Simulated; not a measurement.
# Honeycomb PAs monolayer in a perpendicular field, part 2 of 2

Aim: how the honeycomb PAs monolayer screens a field along its normal, and what the field does to its bands. A positive field points along +c.

Plane-wave DFT, PBE-D3(BJ), built-in PAW.

So far. Step 2 (Relaxation): The lattice constant a goes from 3.440 to 3.423 Å.

## Step 3: Single point, field 0

A sawtooth potential applies the field, turning back in the middle of the vacuum. With the dipole correction the typed value is the field outside the slab. The induced dipole is small, so the SCF threshold is tight.

The cell differs from the one that the last finished run ended in (c 33.620 → 19.324 Å).

The input, input.yaml:

```yaml
crystal:
  lattice:
    - [3.4232013092, 0.0, 0.0]
    - [-1.7116006546, 2.964579296, 0.0]
    - [0.0, 0.0, 19.3243882713]
  atoms:
    - { symbol: As, position: [0.6666666667, 0.3333333333, 0.4657327246] }
    - { symbol: P, position: [0.3333333333, 0.6666666667, 0.5342672754] }
kpoints:
  mp_grid: { grid: [18, 18, 1] }
  band_path:
    path: [[0, 0, 0], [0.5, 0, 0], [0.33333333, 0.33333333, 0], [0, 0, 0]]
    npoints: 16
hamiltonian:
  xc: pbe
  dispersion: d3bj
scf:
  occupations: { method: fermi_dirac, width: 0.02585 }
  convergence: { dr2_threshold: 1.0e-10 }
efield:
  axis: 3
  dipole_correction: true
  ramp_position: 0.97
  ramp_width: 0.06
  amplitude: 0
output:
  dos: { projected: true, e_range: [-6, 5] }
  write_potential: true
  write_density: true
  volumetric_format: npy
  elf: true
```

Run with:

```
$ dft run input.yaml --threads 2 --pin off --max-ram 3072MiB --backend cpu --events-out ev --progress --plain --runs-dir out
```

Numbers of over 12 decimals in the logs are rounded to 6 here.

The log of the run:

```text
[...]
Crystal: 2 atoms, lattice volume = 196.111 Å³
Basis set: ecut = 420 eV, 3857 PW (Γ)
Bands: 14, of which v1, the nominal top of the filled ones, is band 10 counted from 1 (9 counted from 0)
Symmetry: 6 space group operations
[...]
k-points: 37 of 324 (time reversal used)
[...]
SCF iter   1: F=—  HF=-5612.132258 eV  |F-HF|=—  |Δ(HF+E_count)|=         —  Δρ=1.44e-3  dr2=2.76e-2  ethr=1.77e-3  p=-0.007 e·Å  D=-6.60e-3 V/Å  ΔV_dip=0.13 eV  dr2_dipole=6.32e-3  V_vac-E_F(+/−)=4.92/4.79 eV  ⟨swp⟩=7.7  Hψ=3816  notcnv=0
efield: sawtooth ramp at fractional position 0.9700 (set: `efield.ramp_position`, or a place that a band, a saddle search or an elastic batch's reference lends), width 0.0600; the density the first Hamiltonian is built on has a dipole p = -0.007 e·Å; the dipole correction subtracts the counter field D = -6.60e-3 V/Å, which shifts the + side's vacuum level by +0.13 eV against the − side's; the planar-averaged density in the ramp window peaks in size at 3.9e-6 e/Å³
[...]
SCF iter   2: F=—  HF=-5612.161952 eV  |F-HF|=—  |Δ(HF+E_count)|=   2.97e-2  Δρ=3.62e-3  dr2=2.15e-1  ethr=1.38e-4  p=-0.066 e·Å  D=-6.06e-2 V/Å  ΔV_dip=1.17 eV  dr2_dipole=4.16e-2  V_vac-E_F(+/−)=5.40/4.23 eV  ⟨swp⟩=4.3  Hψ=1379  notcnv=0
[...]
SCF iter   9: F=-5612.131393 eV  HF=-5612.131393 eV  |F-HF|=5.28e-11  |Δ(HF+E_count)|=   1.31e-9  Δρ=1.20e-7  dr2=4.13e-11  ethr=1.00e-12  p=-0.028 e·Å  D=-2.60e-2 V/Å  ΔV_dip=0.50 eV  dr2_dipole=6.81e-13  V_vac-E_F(+/−)=5.08/4.58 eV  ⟨swp⟩=5.0  Hψ=1897  notcnv=0
SCF 1 converged in 9 iterations: F = -5612.131393 eV  dr2 = 4.13e-11
[...]
NSCF: frozen V_eff on 49 k-points
efield: sawtooth ramp at fractional position 0.9700 (kept from the solve that this one continues, or follows in the run), width 0.0600; the density the first Hamiltonian is built on has a dipole p = -0.028 e·Å; the dipole correction subtracts the counter field D = -2.60e-2 V/Å, which shifts the + side's vacuum level by +0.50 eV against the − side's; the planar-averaged density in the ramp window peaks in size at 2.0e-7 e/Å³
WARN: The output density's exchange-correlation potential varies sharply where the density is thin. Do not read a vacuum level from v_tot or v_xc, or from such a field of the output density. On a cell that repeats whose density bears no net charge and no dipole along the vacuum's axis use v_es (v_loc + v_h of the components); under efield.dipole_correction with no amplitude use v_es + v_field, which holds any externa [...]
SCF converged after 9 iterations
Free energy (F): -5612.131393 eV
[...]
Internal energy: -5612.131393 eV  (E = F + TS)
E sigma→0 (E₀):  -5612.131393 eV
Fermi energy:    -1.967894 eV
Dipole field:    D = -0.025993 V/Å  (p = -0.028170 e·Å, saw-weighted, corrected)
Work function:   Φ+ = 5.0847 eV   Φ− = 4.5824 eV
Levels:          The Fermi level and band energies are counted from a zero that moves with the ramp; work functions are not
[...]
--- Band table (eV; the first three rows and the last of 37) ---
  k-point 0: bands = [... 6 lower, -9.6265, -3.4069, -2.8373, -2.8373, 0.0172, 0.9384, 0.9384, 2.1248]
  k-point 1: bands = [... 6 lower, -9.6051, -3.3813, -3.2941, -2.9450, 0.3171, 0.9127, 1.0592, 2.1921]
  k-point 2: bands = [... 6 lower, -9.5498, -4.2272, -3.3088, -3.2197, 0.2211, 1.3563, 1.4108, 2.4065]
  k-point 36: bands = [... 6 lower, -12.3251, -7.7009, -4.8001, -4.7328, -0.8058, 2.1116, 2.2462, 5.4534]
```

It took 8.5 s on 2 threads of Arm Neoverse V1, shared host; peak memory 0.45 GiB.

This step gave:

```yaml
gap_on_the_k_mesh: 1.768 eV
dipole_along_the_normal: -0.02817 e·Å
gap_along_the_path: 1.774 eV
smallest_direct_gap_along_the_path: 2.194 eV
step_between_the_vacuum_levels: 0.5023 eV
ionisation_energy_upper_face: 5.954 eV
electron_affinity_upper_face: 4.180 eV
ionisation_energy_lower_face: 5.452 eV
gap_the_smaller_of_path_and_mesh: 1.768 eV
```

Running mean over a fixed 2.7 Å (it still follows the layers) of the planar mean; the ramp of the sawtooth is left out. Table of electron's electrostatic potential energy less the Fermi level by z:

```csv
z (Å),electron's electrostatic potential energy less the Fermi level (eV)
3.0,4.58
3.5,4.58
4.0,4.58
4.5,4.58
5.0,4.58
5.5,4.56
6.0,4.51
6.5,4.31
7.0,3.53
7.5,2.13
8.0,0.629
8.5,-1.51
9.0,-4.18
9.5,-6.06
10.0,-5.65
10.5,-4.37
11.0,-2.50
11.5,0.146
12.0,2.98
12.5,4.53
13.0,4.95
13.5,5.05
14.0,5.08
14.5,5.08
15.0,5.08
15.5,5.08
16.0,5.08
```

The density of states has structure finer than the step of the table below, so its rows give means over 0.25 eV, whole bins alone (the curve runs from -6 to 2.9 eV). Peaks (eV: height): -4.590: 3.86, -4.510: 4.11, -2.310: 2.80, -1.340: 3.37, -1.260: 5.07, -1.180: 6.04, 1.940: 3.49.

Table of density of states by energy, zero at the Fermi level of the run, which the smearing sets inside the gap; means over each step:

```csv
energy (eV),density of states (states/eV a cell)
-5.75,0.101
-5.50,0.355
-5.25,0.396
-5.00,0.452
-4.75,1.78
-4.50,2.61
-4.25,0.844
-4.00,0.818
-3.75,1.05
-3.50,1.57
-3.25,1.25
-3.00,1.28
-2.75,0.806
-2.50,0.956
-2.25,2.00
-2.00,1.36
-1.75,1.22
-1.50,1.46
-1.25,3.47
-1.00,0.258
-0.75,0.00140
-0.50,0
-0.25,0
0.00,0
0.25,0
0.50,0
0.75,0
1.00,0.567
1.25,1.33
1.50,1.31
1.75,1.59
2.00,1.99
2.25,1.11
2.50,0.884
2.75,1.20
```

Projected DOS per atom over height of the atomic layer and energy from the Fermi level. Layers: As P from below.

Ten even steps from '_' (0.00 states/eV) to '@' (1.45 states/eV), each cell a mean:
```
----
----
++**
====
::::
____
____
____
____
____
%%@@
--==
++**
----
--==
==++
----
::::
%%%%
....
....
____
```
Columns: height of the atomic layer (Å) from 9 to 10.3; rows upwards: energy from the Fermi level (eV) from -5.96 to 2.86.

Electronic bands along the path, in eV, zero at the Fermi level of the run, which the smearing sets inside the gap:

```csv
point,band 7,band 8,band 9,band 10,band 11,band 12,band 13,band 14
Γ,-7.66,-1.44,-0.87,-0.87,1.99,2.91,2.91,4.09
halfway,-7.62,-4.42,-2.13,-1.17,1.12,3.87,4.01,5.05
M,-9.83,-4.24,-2.92,-2.40,1.18,2.42,4.05,5.47
halfway,-9.89,-4.88,-3.43,-2.37,1.90,3.16,3.66,5.98
K,-10.36,-5.73,-2.83,-2.76,1.16,4.08,4.21,7.42
halfway,-7.77,-4.43,-3.34,-1.14,2.22,3.02,4.47,5.41
Γ,-7.66,-1.44,-0.87,-0.87,1.99,2.91,2.91,4.09
```

The electronic bands as a text plot (rows in eV, shown from -8.9 to 4.1 only):

```
    3.8 |+     +++++++  +++++++++++++++++++++             +++   +
    3.3 |  ++++      +++           ++        ++     +++++    ++
    2.7 |+++            ++++      +            +++++     ++++++++
    2.2 |++++++             +++++++             ++++++++++++ ++++
    1.7 |      ++              ++  +++       +++
    1.1 |        ++++++++++++++       +++++++
    0.6 |
    0.0 |
   -0.5 |
   -1.0 |****  ******                              **************
   -1.6 |********    ****                      ****       *******
   -2.1 |   *    ****    ****   *****       ***          *  *
   -2.7 |    **      ***********     *******          *** **
   -3.2 |      *              **********  ***       **   *
   -3.7 |       *                            ***   *   **
   -4.3 |        ***      ********              *******
   -4.8 |           ******        ***          **
   -5.4 |                            **     ***
   -5.9 |                              *****
   -6.4 |
   -7.0 |
   -7.5 |***********                                *************
   -8.1 |           **                             *
   -8.6 |             ***                       ***
         Γ                   M           K                      Γ
```

Valence density in the ca plane at fractional y = 0.333, with atoms of As within 0.2 Å of it. It is the smooth field of the valence electrons, not physical close to the nuclei.

Values in e/Å³, 5 rows by 16 columns, each cell a mean:
```
 0  0  0  0  0  0  0  2  0  0  0  0  0  0  0  0
 0  0  0  0  0  0  1 16  1  0  0  0  0  0  0  0
 0  0  0  0  0  0  0  3  0  0  0  0  0  0  0  0
 0  0  0  0  0  0  0  0  0  0  0  0  0  0  0  0
 0  0  0  0  0  0  0  0  0  0  0  0  0  0  0  0
```
Columns run along c (16.0 Å, from fractional 0.09 to 0.91 of the cell), rows up along a (3.4 Å). Atoms in or near the plane, at fractional coordinates: As at (0.47, 0.67).

ELF in the ca plane at fractional y = 0.333, with atoms of As within 0.2 Å of it. It is the smooth field of the valence electrons, not physical close to the nuclei.

Ten even steps from '0' (0.00) to '9' (0.90), each cell a mean:
```
00000000000000247887666654321000000000000000
00000000000002579997445531100000000000000000
00000000000013689985324421000000000000000000
00000000000012589996324431000000000000000000
00000000000001368987656643110000000000000000
00000000000000124676667766542100000000000000
00000000000000000122346778875210000000000000
00000000000000000001235678886310000000000000
00000000000000012344556777764200000000000000
```
Columns run along c (16.0 Å, from fractional 0.09 to 0.91 of the cell), rows up along a (3.4 Å). Atoms in or near the plane, at fractional coordinates: As at (0.47, 0.67).

Electrostatic potential energy in the ca plane at fractional y = 0.333, with atoms of As within 0.2 Å of it. With pseudopotentials it is smooth inside the atoms' cores, unlike the true potential.

Values in eV, 5 rows by 16 columns, each cell a mean:
```
  3   3   3   3   3   2  -4 -12  -7   1   3   3   3   3   3   3
  3   3   3   3   3   2  -8   2 -10   1   3   3   3   3   3   3
  3   3   3   3   3   2  -4 -11  -7   1   3   3   3   3   3   3
  3   3   3   3   3   2   1  -3  -5  -2   2   3   3   3   3   3
  3   3   3   3   3   2   1  -2  -5  -2   2   3   3   3   3   3
```
Columns run along c (16.0 Å, from fractional 0.09 to 0.91 of the cell; values clipped at the 3rd and 97th percentile), rows up along a (3.4 Å). Atoms in or near the plane, at fractional coordinates: As at (0.47, 0.67).

The gap is 1.77 eV, with the valence edge 5.95 eV and the conduction edge 4.18 eV under the upper vacuum level.

## Step 4: Atoms held, field 0.1 V/Å

input.yaml, as its differences from that of step 3:

```diff
@@ -24,5 +24,4 @@
   ramp_width: 0.06
-  amplitude: 0
+  amplitude: 0.1
 output:
-  dos: { projected: true, e_range: [-6, 5] }
   write_potential: true
@@ -30,2 +29 @@
   volumetric_format: npy
-  elf: true
```

The log of the run:

```text
[...]
Crystal: 2 atoms, lattice volume = 196.111 Å³
Basis set: ecut = 420 eV, 3857 PW (Γ)
Bands: 14, of which v1, the nominal top of the filled ones, is band 10 counted from 1 (9 counted from 0)
Symmetry: 6 space group operations
[...]
k-points: 37 of 324 (time reversal used)
[...]
--- Band table (eV; the first three rows and the last of 37) ---
  k-point 0: bands = [... 6 lower, -9.6316, -3.4118, -2.8423, -2.8423, 0.0066, 0.9333, 0.9333, 1.9048]
  k-point 1: bands = [... 6 lower, -9.6102, -3.3859, -3.2995, -2.9500, 0.3055, 0.9069, 1.0542, 1.9716]
  k-point 2: bands = [... 6 lower, -9.5549, -4.2324, -3.3138, -3.2246, 0.2134, 1.3512, 1.3878, 2.1920]
  k-point 36: bands = [... 6 lower, -12.3293, -7.7060, -4.8099, -4.7324, -0.8108, 2.1017, 2.2417, 5.4389]
[key lines of the parts left out:]
SCF converged after 11 iterations
Free energy (F): -5612.129665 eV
Fermi energy:    -1.973415 eV
Dipole field:    D = -0.005885 V/Å  (p = -0.006378 e·Å, saw-weighted, corrected)
```

Wall time 9 s (2 threads); peak memory 0.42 GiB.

The dipole is -0.00638 e·Å, 0.0218 e·Å from its value without field, and the gap 1.767 eV.

## Step 5: Atoms held, field -0.1 V/Å

input.yaml, as its differences from that of step 4:

```diff
@@ -24,3 +24,3 @@
   ramp_width: 0.06
-  amplitude: 0.1
+  amplitude: -0.1
 output:
```

The log of the run:

```text
[...]
Crystal: 2 atoms, lattice volume = 196.111 Å³
Basis set: ecut = 420 eV, 3857 PW (Γ)
Bands: 14, of which v1, the nominal top of the filled ones, is band 10 counted from 1 (9 counted from 0)
Symmetry: 6 space group operations
[...]
k-points: 37 of 324 (time reversal used)
[...]
--- Band table (eV; the first three rows and the last of 37) ---
  k-point 0: bands = [... 6 lower, -9.6227, -3.4036, -2.8337, -2.8337, 0.0255, 0.9421, 0.9421, 2.2266]
  k-point 1: bands = [... 6 lower, -9.6013, -3.3784, -3.2898, -2.9414, 0.3261, 0.9167, 1.0630, 2.2933]
  k-point 2: bands = [... 6 lower, -9.5460, -4.2235, -3.3054, -3.2160, 0.2270, 1.3600, 1.4242, 2.5000]
  k-point 36: bands = [... 6 lower, -12.3222, -7.6971, -4.7915, -4.7346, -0.8021, 2.1200, 2.2490, 5.4622]
[key lines of the parts left out:]
SCF converged after 11 iterations
Free energy (F): -5612.135298 eV
Fermi energy:    -1.963782 eV
Dipole field:    D = -0.046082 V/Å  (p = -0.049943 e·Å, saw-weighted, corrected)
```

The job ended after 9 s (2 threads; peak memory 0.42 GiB).

The dipole is -0.0499 e·Å, -0.0218 e·Å from its value without field, and the gap 1.769 eV.

## Step 6: Response, atoms held

This step: plane-wave DFT, PBE-D3(BJ), built-in PAW; response to a field along the normal, atoms held.

The dipoles give the slope, and the difference of two potentials shows where the field is screened.

This step gave:

| Item | Value |
| --- | --- |
| equivalent conductor thickness p/(ε₀AE) | 3.884 Å |
| distance between the outer atoms | 1.324 Å |

Table of dipole of the cell by applied field:

```csv
applied field (V/Å),dipole of the cell (e·Å)
-0.1000,-0.0499
0.0000,-0.0282
0.1000,-0.00638
```

Local field over the applied field, running mean. From the potentials at -0.1 and 0.1 V/Å; running mean over 2.5 Å. Local field over applied field against z:

z (Å), local field over applied field and a bar:
```
     4.01      0.999 ##############################
     4.29      0.998 ##############################
     4.58      0.996 ##############################
     4.87      0.993 ##############################
     5.30      0.984 ##############################
     5.58      0.972 #############################
     5.87      0.953 #############################
     6.16      0.923 ############################
     6.44      0.878 ##########################
     6.73      0.814 ########################
     7.01      0.732 ######################
     7.30      0.638 ###################
     7.73      0.489 ##############
     8.02      0.387 ###########
     8.30      0.288 #######
     8.59      0.197 #####
     8.87      0.124 ##
     9.16      0.075 #
     9.45      0.051 
     9.88      0.056 
    10.16      0.089 #
    10.45      0.146 ###
    10.74      0.227 ######
    11.02      0.322 #########
    11.31      0.425 ############
    11.59      0.527 ###############
    12.02      0.677 ####################
    12.31      0.768 #######################
    12.60      0.844 #########################
    12.88      0.901 ###########################
    13.17      0.940 ############################
    13.46      0.965 #############################
    13.74      0.980 #############################
    14.03      0.988 ##############################
    14.46      0.995 ##############################
    14.74      0.997 ##############################
    15.03      0.999 ##############################
    15.32      0.999 ##############################
```

Electrons, planar mean, per unit field. Table of induced electron density by z:

z (Å), induced electron density (e/Å³ per V/Å) and a bar from the least value:
```
     4.01    0.00001 ###############
     4.29    0.00001 ###############
     4.58    0.00002 ###############
     4.87    0.00003 ###############
     5.30    0.00008 ################
     5.58    0.00014 ################
     5.87    0.00023 ################
     6.16    0.00039 #################
     6.44    0.00064 ##################
     6.73    0.00103 ####################
     7.01    0.00161 ######################
     7.30    0.00235 ##########################
     7.73    0.00334 ##############################
     8.02    0.00323 ##############################
     8.30    0.00205 ########################
     8.59    0.00095 ###################
     8.87    0.00098 ####################
     9.16    0.00080 ###################
     9.45    0.00055 ##################
     9.88   -0.00068 ############
    10.16   -0.00103 ###########
    10.45   -0.00083 ############
    10.74   -0.00127 ##########
    11.02   -0.00259 ####
    11.31   -0.00344 
    11.59   -0.00326 #
    12.02   -0.00209 ######
    12.31   -0.00137 #########
    12.60   -0.00085 ###########
    12.88   -0.00051 #############
    13.17   -0.00030 ##############
    13.46   -0.00017 ##############
    13.74   -0.00010 ###############
    14.03   -0.00005 ###############
    14.46   -0.00002 ###############
    14.74   -0.00001 ###############
    15.03   -0.00001 ###############
    15.32    0.00000 ###############
```

The smaller of the gaps on the path and on the k-mesh, counted as 0 under 0.03 eV. The gap stays at 1.77 eV for applied field from -0.1 to 0.1 V/Å.

By hand: between -0.1 and 0.1 V/Å the dipole changes by 0.04357 e·Å, a slope of 0.2178 e·Å²/V. A perfect conductor of thickness t has p = ε₀AEt, so t = 180.95 × 0.2178 / 10.148 = 3.88 Å (e/ε₀ = 180.95 V·Å, A in Å²).

The induced dipole is that of a conductor 3.88 Å thick.

## Step 7: Outcome

```
gap without field                          : 1.77 eV
ionisation energy, upper face              : 5.95 eV
electron affinity, upper face              : 4.18 eV
step between the vacuum levels             : 0.502 eV
equivalent conductor thickness, atoms held : 3.88 Å
```

**Reading.** The induced dipole equals that of a perfect conductor 3.88 Å thick, while the outer atoms lie 1.32 Å apart; an out-of-plane ε follows only once a thickness t is chosen, by 1 − 1/ε = 3.88 Å / t. The two faces differ: the vacuum level above lies 0.50 eV higher than the one below. The gap stays within 0.01 eV of 1.77 eV over the fields run, up to 0.1 V/Å in size. Semilocal functionals give gaps that are too small, and excitons are not included. Spin-orbit coupling is left out.

[Logs are printed without paths, hosts, clocks, repeated set-up lines and the standing remarks that a program may print on its own settings, such as how far it seeks lower states.]

[Hosts, paths, dates, database ids (printed as entryN), source tags and the programs' standing remarks are cut or masked in the printed files.]

[Maps of the electrostatic potential energy from the program leave out the sawtooth potential of an applied field or a dipole correction, so their vacuum need not be flat; planar profiles and work functions include it.]

[The density of states shown here was stored with 400 of the rows of the run's finer table, so its peaks can read low, often by over a quarter, or be missed, and its means over a window can be off by a tenth or more.]
